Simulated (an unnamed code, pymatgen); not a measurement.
**Indexing a powder pattern**

The list is the powder pattern of one crystalline phase, taken with neutrons of λ = 2.41 Å. It contains Pt, Sn and Sc.

The pattern is calculated, not measured: kinematic powder neutron diffraction, constant wavelength, bound coherent scattering lengths of natural elements, Lorentz factor 1/(sin² θ cos θ), nuclear scattering alone (pymatgen; isotropic B of 0.45 Å² (Pt), 0.69 Å² (Sn) and 0.67 Å² (Sc)). Listed are lines of intensity 1 or more between 10° and 90°.

```
2θ (°)      I
25.984    4.6
33.887    2.8
44.699    2.0
51.099   47.2
52.430  100.0
53.439    9.0
65.063   68.8
71.304    3.2
72.152   23.3
75.418    1.4
77.076   24.2
87.157   43.0
89.009   17.7
```

Find the lattice, the cell and the symmetry.

The lines index on tetragonal axes, where 1/d² = (h² + k²)/a² + l²/c². Least squares over the listed lines gives 1/a² = 0.049790 and 1/c² = 0.008702 Å⁻².

```
2θ (°)  1/d² obs  hkl  1/d² calc
25.984   0.03481  002    0.03481
33.887   0.05849  101    0.05849
44.699   0.09958  110    0.09958
51.099   0.12811  103    0.12811
52.430   0.13439  112    0.13439
53.439   0.13923  004    0.13923
65.063   0.19916  200    0.19916
71.304   0.23397  202    0.23397
72.152   0.23881  114    0.23881
75.418   0.25765  211    0.25765
77.076   0.26733  105    0.26733
87.157   0.32727  213    0.32727
89.009   0.33839  204    0.33839
```

Cell: a = 4.4815 Å, c = 10.7201 Å; volume 215.3 Å³.

All indices obey h+k+l=2n, so the lattice is body-centred (I). The space group sets no further condition on zones or rows. Absences alone leave I4, I-4, I4/m, I422, I4mm, I-4m2, I-42m and I4/mmm; intensities must choose among them.

The lines alone don't give the cell's content. In the model, 2 formula units of ScSn2Pt2 fill the cell, 21.5 Å³ a site, density 10.37 g/cm³.

The pattern was computed from this structure, ScSn₂Pt₂, I4/mmm (no. 139):

```csv
site,atom,x,y,z
4d,Pt,1/2,0,1/4
4e,Sn,1/2,1/2,0.1256
2a,Sc,0,0,0
```

The structure is made up (other elements in a known structure type) and was relaxed with DFT (r2SCAN) in that symmetry; it need not be stable.

Run times and hardware (ScSn2Pt2), all on 4 threads of Intel Xeon Platinum 8559C (Emerald Rapids), shared host:

| program | run | level | atoms | k-mesh | cutoff | wall time |
| --- | --- | --- | --- | --- | --- | --- |
| pymatgen | neutron powder pattern | – | – | – | – | 1.1 s |
| unnamed code | cell relaxation | r2SCAN | 5 | 9×9×9 | 500 eV | 33 s |

[Logs are printed without paths, hosts, clocks, repeated set-up lines and the standing remarks that a program may print on its own settings, such as how far it seeks lower states.]

[A formula made up here can match a known compound.]
